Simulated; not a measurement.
# How the conductance of Rh/LiH/Pt changes with thickness, part 3 of 6

Wanted: T(E), the conductance and its decay constant for Rh/LiH/Pt. The lower electrode is Rh fcc(001), the upper one Pt fcc(001); the barrier is LiH rock salt(001) (non-polar). In the first transport cell, after relaxation, the nearest pair of electrode and barrier is Rh–Li at 2.94 Å, along the normal, at the lower face and Pt–Li at 2.93 Å, along the normal, at the upper one. All share a net of side 2.772 Å, which strains the lower electrode by +2.4 %, the upper one by -1.2 % and the barrier by -2.2 %, against typed lattice constants near PBE's. The first steps treat the bulk electrodes alone.

PBE DFT, plane waves, PAW files (the session's first sound run).

So far. Step 4 (Relaxation): The largest force component on a free atom ends at 0.027 eV/Å. The work functions of the outer faces are 5.08 and 5.62 eV.

## Step 5: Transmission over a wide range of energy

This step: PBE DFT, plane waves, PAW files; ballistic transmission by layer matching between semi-infinite leads.

System of this step: Rh/LiH/Pt. The cell holds 27 atoms: 11 Rh, 4 H, 4 Li and 8 Pt. Its edges and angles: a = 2.772 Å, b = 2.772 Å, c = 58.706 Å, α = 90.0°, β = 90.0°, γ = 90.0°. Regions: left electrode, 11 atoms (11 Rh); barrier, 8 atoms (4 H and 4 Li); right electrode, 8 atoms (8 Pt). Vacuum lies along c.

The relaxed core is set between ideal electrode layers (this cell holds 4 atomic planes between the electrodes; where that differs from the relaxed slab, whole periods were copied in or cut out without a new relaxation), which the solver continues as semi-infinite leads. A wide energy window on a coarse mesh (12×12) shows where the Fermi level lies against the barrier's bands; the projected density of states shows how far the metals' states reach in.

The input, input.yaml:

```yaml
crystal:
  lattice:
    - [2.772, 0.0, 0.0]
    - [0.0, 2.772, 0.0]
    - [0.0, 0.0, 58.7059740358]
  atoms:
    - { symbol: Rh, position: [0.0, 0.0, 0.1192382907] }
    - { symbol: Rh, position: [0.5, 0.5, 0.1512094499] }
    - { symbol: Rh, position: [0.0, 0.0, 0.1831806091] }
    - { symbol: Rh, position: [0.5, 0.5, 0.2151517682] }
    - { symbol: Rh, position: [0.0, 0.0, 0.2471229274] }
    - { symbol: Rh, position: [0.5, 0.5, 0.2790940866] }
    - { symbol: Rh, position: [0.0, 0.0, 0.3110652458] }
    - { symbol: Rh, position: [0.5, 0.5, 0.3430364049] }
    - { symbol: Rh, position: [0.0, 0.0, 0.3750075641] }
    - { symbol: Rh, position: [0.5, 0.5, 0.4069787233] }
    - { symbol: Rh, position: [0.0, 0.0, 0.4374659346] }
    - { symbol: H, position: [0.5, 0.5, 0.4875752237] }
    - { symbol: Li, position: [0.0, 0.0, 0.4875378799] }
    - { symbol: H, position: [0.0, 0.0, 0.5210453236] }
    - { symbol: Li, position: [0.5, 0.5, 0.521607928] }
    - { symbol: H, position: [0.5, 0.5, 0.5551019361] }
    - { symbol: Li, position: [0.0, 0.0, 0.5557328534] }
    - { symbol: H, position: [0.0, 0.0, 0.5884289515] }
    - { symbol: Li, position: [0.5, 0.5, 0.5904440854] }
    - { symbol: Pt, position: [0.5, 0.5, 0.6403373476] }
    - { symbol: Pt, position: [0.0, 0.0, 0.6738133836] }
    - { symbol: Pt, position: [0.5, 0.5, 0.7083047712] }
    - { symbol: Pt, position: [0.0, 0.0, 0.7427961588] }
    - { symbol: Pt, position: [0.5, 0.5, 0.7772875465] }
    - { symbol: Pt, position: [0.0, 0.0, 0.8117789341] }
    - { symbol: Pt, position: [0.5, 0.5, 0.8462703217] }
    - { symbol: Pt, position: [0.0, 0.0, 0.8807617093] }
kpoints:
  mp_grid: { grid: [10, 10, 1] }
scf:
  occupations: { method: fermi_dirac, width: 0.1 }
  max_iter: 150
hamiltonian:
  xc: pbe
output:
  transmission:
    kmesh: [12, 12]
    e_range: [-2, 3]
    de: 0.1
    leads: [[4, 5], [23, 24]]
  dos: { projected: true, e_range: [-6, 5], de: 0.05 }
  write_potential: true
  write_density: true
  volumetric_format: npy
  elf: true
```

Launch:

```console
$ dft run input.yaml --threads 4 --pin off --max-ram 12288MiB --backend cpu --events-out ev --progress --plain --runs-dir out
```

Numbers of over 12 decimals in the logs are rounded to 6 here.

The log of the run:

```text
[...]
Crystal: 27 atoms, lattice volume = 451.096 Å³
Basis set: ecut = 420 eV, 8961 PW (Γ)
Bands: 209, of which v1, the nominal top of the filled ones, is band 174 counted from 1 (173 counted from 0)
Symmetry: 8 space group operations
[...]
k-points: 21 of 100
[...]
SCF iter   1: F=—  HF=-171498.001864 eV  |F-HF|=—  |Δ(HF+E_count)|=         —  Δρ=1.67e-2  dr2=5.71e1  ethr=1.77e-3  ⟨swp⟩=6.3  Hψ=15757  notcnv=0  defer=149
[...]
SCF iter  14: F=-171497.566384 eV  HF=-171497.566384 eV  |F-HF|=3.86e-8  |Δ(HF+E_count)|=   1.57e-7  Δρ=2.03e-6  dr2=4.41e-8  ethr=2.88e-11  ⟨swp⟩=10.9  Hψ=14817  notcnv=0
SCF 1 converged in 14 iterations: F = -171497.566384 eV  dr2 = 4.41e-8
[...]
transmission: 164 of 1624 steps passed
transmission: 326 of 1624 steps passed
[...]
transmission: 1624 of 1624 steps passed
WARN: The output density's exchange-correlation potential varies sharply where the density is thin. Do not read a vacuum level from v_tot or v_xc, or from such a field of the output density. On a cell that repeats whose density bears no net charge and no dipole along the vacuum's axis use v_es (v_loc + v_h of the components); under efield.dipole_correction with no amplitude use v_es + v_field, which holds any externa [...]
SCF converged after 14 iterations
Free energy (F): -171497.566384 eV
[...]
Internal energy: -171496.508145 eV  (E = F + TS)
E sigma→0 (E₀):  -171497.037265 eV
Entropy (-TS):   -1.058240 eV (-39.194 meV/atom)
Fermi energy:    12.486168 eV
[...]
--- Band table (eV; the first three rows and the last of 21) ---
  k-point 0: bands = [... 170 lower, 12.0847, 12.1225, 12.2091, 12.3202, 12.3202, 12.3471, 12.4601, 12.5252, ... 31 higher]
  k-point 1: bands = [... 170 lower, 11.9404, 12.0703, 12.1409, 12.1681, 12.1958, 12.2455, 12.2804, 12.3369, ... 31 higher]
  k-point 2: bands = [... 170 lower, 11.8601, 11.8817, 11.9430, 11.9534, 12.0239, 12.0516, 12.0975, 12.3025, ... 31 higher]
  k-point 20: bands = [... 170 lower, 13.2101, 13.2131, 13.2136, 13.2530, 13.2530, 13.5547, 13.6478, 13.6623, ... 31 higher]
--- Transmission ---
  basis      : 69 plane waves across, 58 finite elements along
  points     : 28, standing for a mesh of 12 x 12
  energies   : 51 from -2.000000 to 3.000000 eV about the Fermi level, 0.100000 eV apart; the leads are filled to 0.000000 eV, and channels, transmission and decay are at 0.000000 eV
  crystal 0  : Rh1, at the sites [4, 5], period 1.8769 Å, over 18.77 Å; its Hamiltonian steps by up to 1.8 meV
    offset         : up to 0.0000 Å between an atom of the period and one for which it stands
    channels       : 1.972222e0 a spin
    conductance    : none, the energies end too early or step too widely for 300 K: set another output.transmission.e_range or a lower de, or, where they end at an eighth of basis.ecutwfc, a higher one
    slowest decay  : 0.0680 /Å at (0.5000, 0.2500)
  crystal 1  : Pt1, at the sites [23, 24], period 2.0249 Å, over 14.17 Å; its Hamiltonian steps by up to 13.5 meV
[...]
channels       : 1.819444e0 a spin
[...]
slowest decay  : 0.0228 /Å at (0.4167, 0.1667)
  junction   : crystal 0 to crystal 1, 16.14 to 43.92 Å
    transmission   : 6.234082e-2 a spin
[...]
```

Run time: 2.9 min. Hardware: 4 threads of Arm Neoverse V1, shared host; peak memory 3.4 GiB.

Reading the cycles: dr2 is the Hartree energy of the density residual (eV), the measure of convergence; HF is the Harris–Foulkes estimate of the energy, which meets the free energy F at convergence.

This step gave:

```
free energy                                         : -171497.5664 eV
Fermi energy                                        : 12.49 eV
level to which the leads are filled                 : 0 eV from the Fermi level
transmission at the Fermi level (a spin, zone mean) : 0.06234
channels of the lower lead                          : 1.972
channels of the upper lead                          : 1.819
potential step in the lower lead                    : 1.8 meV
potential step in the upper lead                    : 13.5 meV
```

One spin. Table of transmission, zone mean by energy, zero at the Fermi level:

| energy (eV) | transmission, zone mean |
| --- | --- |
| -2.00 | 0.188 |
| -1.80 | 0.181 |
| -1.70 | 0.160 |
| -1.50 | 0.295 |
| -1.30 | 0.202 |
| -1.20 | 0.216 |
| -1.10 | 0.174 |
| -1.00 | 0.214 |
| -0.80 | 0.152 |
| -0.70 | 0.189 |
| -0.60 | 0.163 |
| -0.40 | 0.145 |
| -0.30 | 0.156 |
| -0.10 | 0.0957 |
| 0.00 | 0.0623 |
| 0.10 | 0.0462 |
| 0.20 | 0.0349 |
| 0.40 | 0.0277 |
| 0.60 | 0.0207 |
| 0.80 | 0.0173 |
| 0.90 | 0.0163 |
| 1.10 | 0.0154 |
| 1.30 | 0.0157 |
| 1.40 | 0.0155 |
| 1.60 | 0.0136 |
| 1.80 | 0.0150 |
| 2.00 | 0.0170 |
| 2.10 | 0.0184 |
| 2.30 | 0.0217 |
| 2.50 | 0.0253 |
| 2.70 | 0.0171 |
| 2.80 | 0.0187 |
| 3.00 | 0.0218 |

One spin. Table of open channels, zone mean by energy, zero at the Fermi level:

| energy (eV) | lower lead | upper lead |
| --- | --- | --- |
| -2.00 | 2.03 | 2.29 |
| -1.80 | 2.06 | 2.31 |
| -1.50 | 2.18 | 1.83 |
| -1.30 | 2.38 | 1.94 |
| -1.00 | 2.37 | 2.06 |
| -0.80 | 2.09 | 1.86 |
| -0.60 | 1.89 | 1.92 |
| -0.30 | 2.33 | 2.36 |
| -0.10 | 2.11 | 2.25 |
| 0.00 | 1.97 | 1.82 |
| 0.10 | 2.36 | 1.48 |
| 0.40 | 2.61 | 0.826 |
| 0.60 | 1.56 | 1.01 |
| 0.90 | 0.979 | 0.868 |
| 1.10 | 0.757 | 0.868 |
| 1.30 | 0.924 | 0.924 |
| 1.60 | 0.840 | 0.917 |
| 1.80 | 0.868 | 0.917 |
| 2.00 | 0.868 | 0.889 |
| 2.30 | 0.924 | 1.01 |
| 2.50 | 0.924 | 1.07 |
| 2.80 | 0.840 | 0.986 |
| 3.00 | 0.965 | 0.986 |

Transmission over k1 and k2. At 0.0000 eV from the Fermi level; zeros and values more than six decades under the largest are shown at that floor.

log10 of the mean of each cell; the least values stand at a floor. Values, 12 rows by 12 columns:
```
-6.4 -6.4 -3.5 -4.1 -6.4 -6.4 -6.4 -6.4 -6.4 -4.1 -3.5 -6.4
-6.4 -3.5 -6.4 -3.9 -3.6 -2.6 -2.6 -2.6 -3.6 -3.9 -6.4 -3.5
-6.4 -4.1 -3.9 -1.3 -1.2 -1.2 -1.3 -1.2 -1.2 -1.3 -3.9 -4.1
-6.4 -6.4 -3.6 -1.2 -0.8 -0.5 -0.6 -0.5 -0.8 -1.2 -3.6 -6.4
-6.4 -6.4 -2.6 -1.2 -0.5 -0.4 -0.4 -0.4 -0.5 -1.2 -2.6 -6.4
-6.4 -6.4 -2.6 -1.3 -0.6 -0.4 -0.6 -0.4 -0.6 -1.3 -2.6 -6.4
-6.4 -6.4 -2.6 -1.2 -0.5 -0.4 -0.4 -0.4 -0.5 -1.2 -2.6 -6.4
-6.4 -6.4 -3.6 -1.2 -0.8 -0.5 -0.6 -0.5 -0.8 -1.2 -3.6 -6.4
-6.4 -4.1 -3.9 -1.3 -1.2 -1.2 -1.3 -1.2 -1.2 -1.3 -3.9 -4.1
-6.4 -3.5 -6.4 -3.9 -3.6 -2.6 -2.6 -2.6 -3.6 -3.9 -6.4 -3.5
-6.4 -6.4 -3.5 -4.1 -6.4 -6.4 -6.4 -6.4 -6.4 -4.1 -3.5 -6.4
-6.4 -6.4 -6.4 -6.4 -6.4 -6.4 -6.4 -6.4 -6.4 -6.4 -6.4 -6.4
```
Columns: k1 (b1) from -0.5 to 0.417; rows upwards: k2 (b2) from -0.5 to 0.417.

Open channels of the lower lead over k1 and k2. At 0.0000 eV from the Fermi level.

Ten even steps from '0' (0.00) to '9' (4.00):
```
972225552227
522227972222
022555555522
522555555522
557557975575
959559995595
557557975575
522555555522
022555555522
522227972222
972225552227
995055955059
```
Columns: k1 (b1) from -0.5 to 0.417; rows upwards: k2 (b2) from -0.5 to 0.417.

Open channels of the upper lead over k1 and k2. At 0.0000 eV from the Fermi level.

Ten even steps from '_' (0.00) to '@' (4.00):
```
____##++____++____++##__
@@##++++::::##::::++++##
@@++++++++++##++++++++++
@@__::++++++++++++++::__
++__::++++++++++++++::__
__++####++++@@++++####++
++__::++++++++++++++::__
@@__::++++++++++++++::__
@@++++++++++##++++++++++
@@##++++::::##::::++++##
____##++____++____++##__
++__@@@@@@++__++@@@@@@__
```
Columns: k1 (b1) from -0.5 to 0.417; rows upwards: k2 (b2) from -0.5 to 0.417.

Projected DOS an atom over height of the atomic layer and energy from the Fermi level. Layers: Rh Rh Rh Rh Rh Rh Rh Rh Rh Rh Rh LiH LiH LiH LiH Pt Pt Pt Pt Pt Pt Pt Pt; projections on atoms miss part of the total, and the computed bands can run out at the top of the range; a column is the mean of 2 neighbouring layers, the last of those left over.

Ten even steps from '_' (0.00 states/eV) to '@' (2.48 states/eV), each cell a mean:
```
______________________..
________________________
________________________
________________________
________________________
________________________
..______________......__
..........________..____
==------==::____........
##########--__::========
%%++++++++==__--**##**##
##++++++++==__====++++@@
##******++==__==++==++@@
##++++++++++..==++++++##
########**==..==++++++@@
**%%####%%--__--==++==++
++++++**++--__==####%%##
++++++++++--__--******++
**++++++**::__::++****++
++######%%::__..======--
::********____::++++**--
__........____..**++**::
```
Columns: height of the atomic layer (Å) from 7.94 to 51.7 (not evenly spaced); rows upwards: energy from the Fermi level (eV) from -6 to 5.

ELF in the ca plane at fractional y = 0.000, with atoms of Rh and Li and H and Pt within 0.2 Å of it. It is the smooth field of the valence electrons, not physical close to the nuclei.

Ten even steps from '0' (0.29 × 1e-1) to '9' (9.99 × 1e-1), each cell a mean:
```
18821899992178219999930001111356664211112566
01101699971011017999710011112235542211112345
00000256520000003565300122222222322222222223
01100011100010000111000122222222222222222222
00000123210000001333100122222222222222222222
00000489851000015898510112222224432221122244
05511899982055118999820011111246653211112466
39941999992299419999930001111356664211113566
```
Columns run along c (16.0 Å, from fractional 0.48 to 0.75 of the cell), rows up along a (2.8 Å). Atoms in or near the plane, at fractional coordinates: Li at (0.49, 0.00), H at (0.52, 0.00), Li at (0.56, 0.00), H at (0.59, 0.00), Pt at (0.67, 0.00), Pt at (0.74, 0.00).

Electrostatic potential energy in the ca plane at fractional y = 0.000, with atoms of Rh and Li and H and Pt within 0.2 Å of it. With pseudopotentials it is smooth inside the atoms' cores, unlike the true potential.

Values in eV, 5 rows by 16 columns, each cell a mean:
```
 -5   7   5  13  -5   7   5  16  17  16   8 -49 -16  15  10 -46
 12  14  15  15  12  14  16  16  17  14  13  -4   7  13  13  -3
 15  15  15  16  15  16  16  16  17  13  13  10  13  12  13  10
  8  13  15  15   8  13  15  17  17  15  12 -21   0  14  12 -20
-12   4  -6  12 -11   4  -6  15  18  17   6 -55 -22  15   8 -53
```
Columns run along c (16.0 Å, from fractional 0.48 to 0.75 of the cell; values clipped at the 3rd and 97th percentile), rows up along a (2.8 Å). Atoms in or near the plane, at fractional coordinates: Li at (0.49, 0.00), H at (0.52, 0.00), Li at (0.56, 0.00), H at (0.59, 0.00), Pt at (0.67, 0.00), Pt at (0.74, 0.00).

Valence density in the ca plane at fractional y = 0.000, with atoms of Rh and Li and H and Pt within 0.2 Å of it. It is the smooth field of the valence electrons, not physical close to the nuclei.

Values in units of 1e0 e/Å³, 5 rows by 16 columns, each cell a mean:
```
1.8 0.4 0.6 0.2 1.7 0.4 0.6 0.2 0.1 0.1 0.5 6.6 2.4 0.2 0.4 6.3
0.1 0.1 0.1 0.1 0.1 0.1 0.1 0.1 0.1 0.2 0.3 1.2 0.5 0.3 0.3 1.1
0.1 0.1 0.1 0.1 0.1 0.1 0.1 0.1 0.1 0.3 0.3 0.4 0.3 0.3 0.3 0.4
0.2 0.1 0.2 0.1 0.2 0.1 0.2 0.1 0.1 0.2 0.4 2.6 1.0 0.2 0.3 2.4
3.3 0.7 0.8 0.3 3.3 0.7 0.8 0.2 0.0 0.1 0.6 8.4 3.2 0.2 0.5 8.0
```
Columns run along c (16.0 Å, from fractional 0.48 to 0.75 of the cell), rows up along a (2.8 Å). Atoms in or near the plane, at fractional coordinates: Li at (0.49, 0.00), H at (0.52, 0.00), Li at (0.56, 0.00), H at (0.59, 0.00), Pt at (0.67, 0.00), Pt at (0.74, 0.00).

At the Fermi level the transmission is 0.062, as a zone mean for one spin on this coarse mesh. At the Fermi level the layers of this cell's barrier hold from 0.050 to 0.15 states an eV and atom. In the worse lead the potential repeats within 14 meV, which the program lets pass.

(Part 3 of 6 ends here.)

[Logs are printed without paths, hosts, clocks, repeated set-up lines and the standing remarks that a program may print on its own settings, such as how far it seeks lower states.]

[Hosts, paths, dates, database ids (printed as entryN), source tags and the programs' standing remarks are cut or masked in the printed files.]
